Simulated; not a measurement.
In doubt: masses and optical values from hybrid runs of this build are listed as unsure, which bears on the screening that GW takes from such a start.

Rows from a G0W0 calculation on GeSe2 (1T monolayer) (G0W0 on HSE06, plane waves, PAW; PAW set soft_1; 3×3×1 mesh, 230 empty bands, screening to 46 eV, PAW set soft_1 files), in eV. Spin-orbit coupling is left out.

```tsv
row	k	band	start	Σx	Σc at the solution	Vxc
A	Γ	v1	-6.033	-17.954	2.117	-16.194
B	(0.000, 0.333, 0.000)	v1	-6.286	-17.690	2.125	-15.926
C	(0.000, 0.333, 0.000)	c2	-0.863	-7.505	-3.862	-11.596
D	Γ	c1	-3.839	-10.641	-3.290	-14.339
E	(0.000, 0.333, 0.000)	c1	-4.707	-10.330	-3.036	-13.775
F	Γ	c2	-1.733	-8.129	-4.113	-12.573
```

Q: Give the quasiparticle energies and the shift of each level.

The quasiparticle equation reads E = start + Σx + Σc(E) − Vxc.

```tsv
row	E (eV)	shift (eV)
A	-5.676	+0.357
B	-5.926	+0.361
C	-0.634	+0.228
D	-3.432	+0.408
E	-4.297	+0.409
F	-1.402	+0.331
```

Limits: not at the basis limit; coarse mesh for a sheet; no spin-orbit coupling.

Measured cost: 66 s on 4 threads of Arm Neoverse V2, shared host (G0W0, HSE06, GeSe2, 3 atoms, k-mesh 3×3×1, cutoff 420 eV, 230 empty bands, screening cutoff 46 eV, contour deformation).

[Paths, hosts, dates, memory and timing lines, banners, echoed tables and standing remarks are left out of the program output.]

[Logs are printed without paths, hosts, clocks, repeated set-up lines and the standing remarks that a program may print on its own settings, such as how far it seeks lower states.]

[Runs of the session that timed out or met a known fault of the program may be left out.]

[Cells called generated may have been cut or substituted from an entry of the Crystallography Open Database or the Materials Project.]

[Hosts, paths, dates, database ids (printed as entryN), source tags and the programs' standing remarks are cut or masked in the printed files.]
